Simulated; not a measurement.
# Quasiparticle gap of SiSO (1T monolayer (Janus)), part 2 of 2

How far does one-shot GW move the PBEsol gap of SiSO (1T monolayer (Janus))?

PBEsol, then G0W0 on it, plane waves, PAW. Known limits of the many-body steps: not at the basis limit; coarse mesh for a sheet.

So far. Step 3 (The PBEsol band structure): The gap is direct, at Γ.

## Step 4: G0W0 on the 6×6×1 mesh

Now the one-shot GW correction: screening in the RPA, then the self-energy of the levels asked for. This step takes PAW set soft_1 files.

This step: G0W0 on PBEsol, plane waves, PAW; PAW set soft_1.

Contents of input.yaml:

```yaml
crystal:
  lattice:
    - [2.9816107688, 0.0, 0.0]
    - [-1.4908053844, 2.58215067, 0.0]
    - [0.0, 0.0, 27.7]
  atoms:
    - { symbol: Si, position: [0.0, 0.0, 0.509127614] }
    - { symbol: O, position: [0.3333333333, 0.6666666667, 0.540403649] }
    - { symbol: S, position: [0.6666666667, 0.3333333333, 0.459596351] }
  periodic: [true, true, false]
kpoints:
  mp_grid: { grid: [6, 6, 1] }
hamiltonian:
  xc: pbesol
  pseudopotentials: { kind: paw, paw: { folder: soft_1 }, xc_functional: pbe }
scf:
  occupations: { method: fixed }
  convergence: { dr2_threshold: 1.0e-10 }
gw:
  n_empty_bands: 413
  ecut_chi: 90.0
  qp_bands: [v2, c2]
  qp_kpoints: band_edges
  screening: { model: contour_deformation }
```

The run is started by

```sh
$ dft run input.yaml --threads 4 --pin off --max-ram 17510MiB --backend cpu --events-out ev --progress --plain --runs-dir out
```

Numbers of over 12 decimals in the logs are rounded to 6 here.

Log:

```text
[...]
Crystal: 3 atoms, lattice volume = 213.261 Å³
Basis set: ecut = 420 eV, 4077 PW (Γ)
Bands: 12, of which v1, the nominal top of the filled ones, is band 8 counted from 1 (7 counted from 0)
Symmetry: 6 space group operations
[...]
k-points: 7 of 36 (time reversal used)
[...]
SCF iter   1: F=—  HF=-2069.638288 eV  |F-HF|=—  |Δ(HF+E_count)|=         —  Δρ=4.45e-2  dr2=4.37e0  ethr=3.10e-3  ⟨swp⟩=10.0  Hψ=777  notcnv=0  defer=15
[...]
SCF iter  11: F=-2068.401446 eV  HF=-2068.401446 eV  |F-HF|=3.00e-11  |Δ(HF+E_count)|=  9.91e-11  Δρ=1.24e-7  dr2=3.09e-11  ethr=1.00e-12  ⟨swp⟩=18.0  Hψ=831  notcnv=0
SCF 1 converged in 11 iterations: F = -2068.401446 eV  dr2 = 3.09e-11
[...]
G₀W₀ screening: q 1/7
[... further progress lines ...]
SCF converged after 11 iterations
Free energy (F): -2068.401446 eV
[...]
Internal energy: -2068.401446 eV  (E = F + TS)
E sigma→0 (E₀):  -2068.401446 eV
Fermi energy:    -5.375425 eV
[...]
--- Band table (eV; the first three rows and the last of 7) ---
  k-point 0: bands = [... 4 lower, -10.1598, -8.4498, -5.3754, -5.3754, -4.1968, -0.5506 (-0.5567°), -0.0290, 0.3867]
  k-point 1: bands = [... 4 lower, -10.4895, -8.1986, -7.7264, -5.9118, -3.0333, -0.5948 (-0.5948°), -0.0185, 0.6060]
  k-point 2: bands = [... 4 lower, -11.0642, -10.0179, -7.9567, -6.7226, -3.1697, -0.5598, 0.1919, 1.9917]
  k-point 6: bands = [... 4 lower, -12.1887, -11.5146, -8.4943, -7.7042, -1.9997, 0.0908, 1.5523, 2.3924]
  ° read free of the cell's end (the report's vacuum.weakly_bound_levels)
--- G₀W₀: contour deformation, 7 samples at zero and on the imaginary axis and 2 off it, 36 q-points, 413 empty bands' worth ---
  eigenvalues of the whole cell's RPA ε∞ on this k-mesh (on a slab, of 1 + 4πα/V) = 1.1287, 2.1716, 2.1716; static W/v taken at q = 0 is 0.631067
  gw.qp_kpoints: band_edges: 5 of 7 stored k-points solved, in 1 pass; an edge of the gap read off the rows below is read off those points alone
    valence top: of the k-points left out ik 4 came nearest to being solved in a further pass, in band 8 (counted from 1, as in the quasiparticle table): it holds the edge there only if its correction is more favourable than any solved in that band by at least 1.872 eV; those differ by 0.140 eV
    conduction bottom: of the k-points left out ik 5 came nearest to being solved in a further pass, in band 9 (counted from 1, as in the quasiparticle table): it holds the edge there only if its correction is more favourable than any solved in that band by at least 1.623 eV; those differ by 0.284 eV
  `?` marks the rows in doubt; gw_qp.tsv's column doubts and the gw_qp event give each row's grounds
    ik  band        ε_KS         Σx   Σc(E_QP)       V_xc       Z   E_QP_lin       E_QP  E_QP is
     0     7     -5.3754   -19.0133     1.4860   -16.6807  0.7773    -6.2362    -6.2220  root
     0     8     -5.3754   -19.0133     1.4860   -16.6807  0.7773    -6.2362    -6.2220  root
     0     9     -4.1968    -9.4817    -3.5934   -14.1168  0.8011    -3.1285    -3.1551  root
     0    10     -0.5506    -1.2280    -1.4005    -2.7791  0.9046    -0.3998    -0.4001  root
     1     7     -7.7264   -19.8753     2.4579   -16.5192  0.7561    -8.6500    -8.6245  root
     1     8     -5.9118   -19.2023     1.6891   -16.6641  0.7738    -6.7769    -6.7609  root
     1     9     -3.0333   -10.3428    -3.7248   -15.3131  0.7900    -1.7935    -1.7879  root
     1    10     -0.5948    -7.7759    -3.9980   -12.8308  0.7910     0.5033     0.4622  root
     2     7     -7.9567   -21.7951     3.3592   -17.4419  0.7525    -8.9828    -8.9506  root
     2     8     -6.7226   -19.5176     2.0291   -16.6106  0.7675    -7.6193    -7.6006  root
     2     9     -3.1697    -9.7180    -3.8096   -14.6646  0.7882    -1.9675    -2.0327  root ?
     2    10     -0.5598    -8.5829    -4.1668   -13.9854  0.7849     0.6503     0.6760  root
     3     7     -8.0745   -20.0298     2.8072   -16.2063  0.7557    -9.1268    -9.0907  root
     3     8     -7.0534   -19.6377     2.1665   -16.5789  0.7643    -7.9652    -7.9457  root
     3     9     -4.0266    -9.7210    -3.4969   -14.3279  0.7918    -2.8817    -2.9166  root
     3    10     -0.3625    -8.4951    -4.0544   -13.7863  0.7919     0.8510     0.8743  root ?
     6     7     -8.4943   -23.2424     4.0880   -18.1862  0.7416    -9.4939    -9.4624  root
     6     8     -7.7042   -19.8732     2.4802   -16.4062  0.7596    -8.7201    -8.6910  root
     6     9     -1.9997   -10.5694    -3.9307   -15.8254  0.7740    -0.6621    -0.6744  root
     6    10      0.0908    -8.2280    -4.2164   -13.5716  0.7780     1.2903     1.2181  root
```

Run time: 2.1 min. Hardware: 4 threads of Arm Neoverse V1, shared host; peak memory 3 GiB; 8.3 min of CPU time.

Numbers from this step:

* bands summed: 421
* plane waves in the screening matrix: 391
* q-points in the mesh: 36
* G0W0 gap on the mesh: 3.067 eV
* k of the valence top: 0, 0, 0
* k of the conduction bottom: 0, 0, 0
* starting gap on the mesh: 1.179 eV
* Z at the valence top: 0.7773
* Z at the conduction bottom: 0.8011
* least direct G0W0 gap on the computed points: 3.067 eV

The gap on the mesh goes from 1.18 eV to 3.07 eV, a correction of +1.89 eV. Between the two edge states, bare exchange in place of the xc potential would open the gap by 6.97 eV, and correlation takes back 5.08 eV.

Limits: finite bands, cutoff and mesh; coarse mesh for a sheet. v1 is the top filled band, c1 the lowest empty one. Levels before and after the correction, in eV, zero at the valence-band top of each column:

|  | conduction bottom | valence top |
| --- | --- | --- |
| Kohn-Sham | 1.18 | 0.00 |
| G0W0 | 3.07 | 0.00 |

```
             level  occupation  energy (eV)
Kohn-Sham  Γ v2-v1           2        0.000
Kohn-Sham     Γ c1           0        1.179
Kohn-Sham     Γ c2           0        4.825
     G0W0  Γ v2-v1           2        0.000
     G0W0     Γ c1           0        3.067
     G0W0     Γ c2           0        5.822
```

How the two edges are built up, in eV (the quasiparticle level is the starting level plus Σx plus Σc less Vxc):

| run | edge | start | Σx | Σc | Vxc | Z | QP |
| --- | --- | --- | --- | --- | --- | --- | --- |
| G0W0 | valence top | -5.38 | -19.01 | 1.49 | -16.68 | 0.78 | -6.22 |
| G0W0 | conduction bottom | -4.20 | -9.48 | -3.59 | -14.12 | 0.80 | -3.16 |

## Step 5: Spin-orbit coupling

The many-body steps leave out spin-orbit coupling, so its effect is taken from a two-component run, with twice the bands.

This step: DFT, PBEsol with spin-orbit coupling, plane waves, PAW; PAW set soft_1.

Contents of input.yaml:

```yaml
crystal:
  lattice:
    - [2.9816107688, 0.0, 0.0]
    - [-1.4908053844, 2.58215067, 0.0]
    - [0.0, 0.0, 27.7]
  atoms:
    - { symbol: Si, position: [0.0, 0.0, 0.509127614] }
    - { symbol: O, position: [0.3333333333, 0.6666666667, 0.540403649] }
    - { symbol: S, position: [0.6666666667, 0.3333333333, 0.459596351] }
  periodic: [true, true, false]
kpoints:
  mp_grid: { grid: [9, 9, 1] }
  band_path:
    path:
      - [0, 0, 0]
      - [0.5, 0, 0]
      - [0.3333333333333, 0.3333333333333, 0]
      - [0, 0, 0]
    npoints: 10
hamiltonian:
  xc: pbesol
  pseudopotentials: { kind: paw_fr, paw: { folder: soft_1 }, xc_functional: pbe }
scf:
  occupations: { method: fermi_dirac, width: 0.02 }
  n_extra_bands: 10
magnetization:
  noncollinear: true
  spin_orbit: true
output:
  eigenvalues: true
  forces: true
  stress: true
```

Log:

```text
[...]
non-collinear run that drives no moment, with spin-orbit: no starting moment large enough to seed its density (crystal.atoms[].spin), no starting occupations that ask for one, no magnetisation constraint and no magnetic field, so the semilocal B_xc is pinned to zero
Crystal: 3 atoms, lattice volume = 213.261 Å³
Basis set: ecut = 420 eV, 4077 PW (Γ), exchange–correlation on 40×40×384 points (8 copies of the dense FFT grid, shifted against one another)
Bands: 26, of which v1, the nominal top of the filled ones, is band 16 counted from 1 (15 counted from 0)
Symmetry: 6 space group operations + 6 with time reversal
[...]
k-points: 12 of 81 (time reversal used)
Projection manifold: j_resolved (fully-relativistic pseudo-atomic orbitals)
[...]
SCF iter   1: F=—  HF=-2069.662323 eV  |F-HF|=—  |Δ(HF+E_count)|=         —  Δρ=4.43e-2  dr2=4.34e0  dr2_m=0.00e0 (ungated)  ethr=3.10e-3  |M|=0.00e0 ∫|m|=0.00e0 μB  |m|>n=0.0e0 m-floor=0.0e0 τ_xc=0.0e0  β_m=0.30  ⟨swp⟩=18.4  Hψ=3916  notcnv=0
[...]
SCF iter   9: F=-2068.426560 eV  HF=-2068.426560 eV  |F-HF|=1.17e-8  |Δ(HF+E_count)|=   3.15e-7  Δρ=6.20e-6  dr2=5.36e-8  dr2_m=0.00e0 (ungated)  ethr=6.25e-10  |M|=0.00e0 ∫|m|=0.00e0 μB  |m|>n=0.0e0 m-floor=0.0e0 τ_xc=0.0e0  ⟨swp⟩=25.7  Hψ=3244  notcnv=0
SCF 1 converged in 9 iterations: F = -2068.426560 eV  dr2 = 5.36e-8
[...]
SCF converged after 9 iterations
Magnetization: |M| = 0.0000 μB,  M = (+0.0000, +0.0000, +0.0000) μB
Absolute magnetization: 0.0000 μB (∫|m|)
  site 0: m = (+0.0000, +0.0000, +0.0000) μB, |m| = 0.0000 μB  (R = 0.79 Å)
  site 1: m = (+0.0000, +0.0000, +0.0000) μB, |m| = 0.0000 μB  (R = 0.79 Å)
  site 2: m = (+0.0000, +0.0000, +0.0000) μB, |m| = 0.0000 μB  (R = 0.91 Å)
Free energy (F): -2068.426560 eV
[...]
Internal energy: -2068.426560 eV  (E = F + TS)
E sigma→0 (E₀):  -2068.426560 eV
Fermi energy:    -4.774935 eV
[...]
--- Forces (eV/Å), atoms counted from 1 ---
  atom   1  Si     0.00000000    -0.00000000    -0.00005031
  atom   2  O      0.00000000     0.00000000     0.00002741
  atom   3  S      0.00000000    -0.00000000    -0.00005186
  max |Σ_I F_I| component: 7.48e-5 eV/Å
--- 2D stress c σ (N/m, compression-positive) ---
        0.004769      -0.000000       0.000000
        0.000000       0.004769       0.000000
        0.000000       0.000000       0.000000
  P = ½ c Tr σ = 0.0048 N/m
--- Band table (eV; the first three rows and the last of 12) ---
  k-point 0: bands = [... 12 lower, -5.4215, -5.4215, -5.3511, -5.3511, -4.1993, -4.1993, -0.5495 (-0.5550°), -0.5495 (-0.5550°), ... 6 higher]
  k-point 1: bands = [... 12 lower, -6.6825, -6.6783, -5.6525, -5.6522, -3.5966, -3.5913, -0.3523 (-0.3555°), -0.3495 (-0.3528°), ... 6 higher]
  k-point 2: bands = [... 12 lower, -8.0072, -8.0024, -6.2148, -6.2146, -2.6285, -2.6207, -0.9933 (-0.9933°), -0.9795 (-0.9795°), ... 6 higher]
  k-point 11: bands = [... 12 lower, -8.5083, -8.4884, -7.7137, -7.7102, -2.0085, -2.0007, 0.0797, 0.0916, ... 6 higher]
  ° read free of the cell's end (the report's vacuum.weakly_bound_levels)
```

Elapsed: 15 s, on 4 threads; peak memory 0.79 GiB.

Numbers from this step:

* filled bands: 16
* gap: 1.152 eV
* valence top at: Γ
* conduction bottom at: Γ
* least direct gap: 1.152 eV
* cell height: 27.70 Å
* thickness between outer atoms: 2.238 Å
* ionisation potential (top face): 5.554 eV
* electron affinity (top face): 4.402 eV

The gap stands −0.03 eV against PBEsol.

With spin-orbit coupling the PBEsol gap goes from 1.186 eV to 1.152 eV, a change of −0.035 eV, read at the same corners and edge points and on the mesh. Added to the G0W0 gap, 3.067 eV, it gives 3.032 eV.

## Step 6: What came out

- PBEsol gap: 1.19 eV, direct
- G0W0 gap on the mesh: 3.07 eV, from k = Γ to k = Γ
- with the spin-orbit change: 3.03 eV
- GW settings: 6×6×1 mesh, 413 empty bands, screening to 90 eV, PAW set soft_1 files
- known limits: not at the basis limit; coarse mesh for a sheet

**Reading.** G0W0 changes the gap by +1.89 eV, from 1.18 eV to 3.07 eV on the mesh: the valence edge shifts by −0.85 eV and the conduction edge by +1.04 eV on the run's own scale; in a sheet such absolute shifts are far from their band limit. Z is 0.78 and 0.80 at the edges, as usual for well-defined quasiparticles. The GW step took 2.1 min, about 33 times the 3.8 s of the PBEsol step. The run is at finite bands, cutoff and mesh; with a second rung (421 bands and 90 eV gave 3.07 eV, 767 bands and 135 eV 3.23 eV), a line in one over the bands estimates the limit at 3.42 eV on this mesh. The mesh in the plane is coarse for a sheet; gap and any exciton binding can still move on denser ones.

[Paths, hosts, dates, memory and timing lines, banners, echoed tables and standing remarks are left out of the program output.]

[Logs are printed without paths, hosts, clocks, repeated set-up lines and the standing remarks that a program may print on its own settings, such as how far it seeks lower states.]

[Runs of the session that timed out or met a known fault of the program may be left out.]

[Cells called generated may have been cut or substituted from an entry of the Crystallography Open Database or the Materials Project.]

[Hosts, paths, dates, database ids (printed as entryN), source tags and the programs' standing remarks are cut or masked in the printed files.]
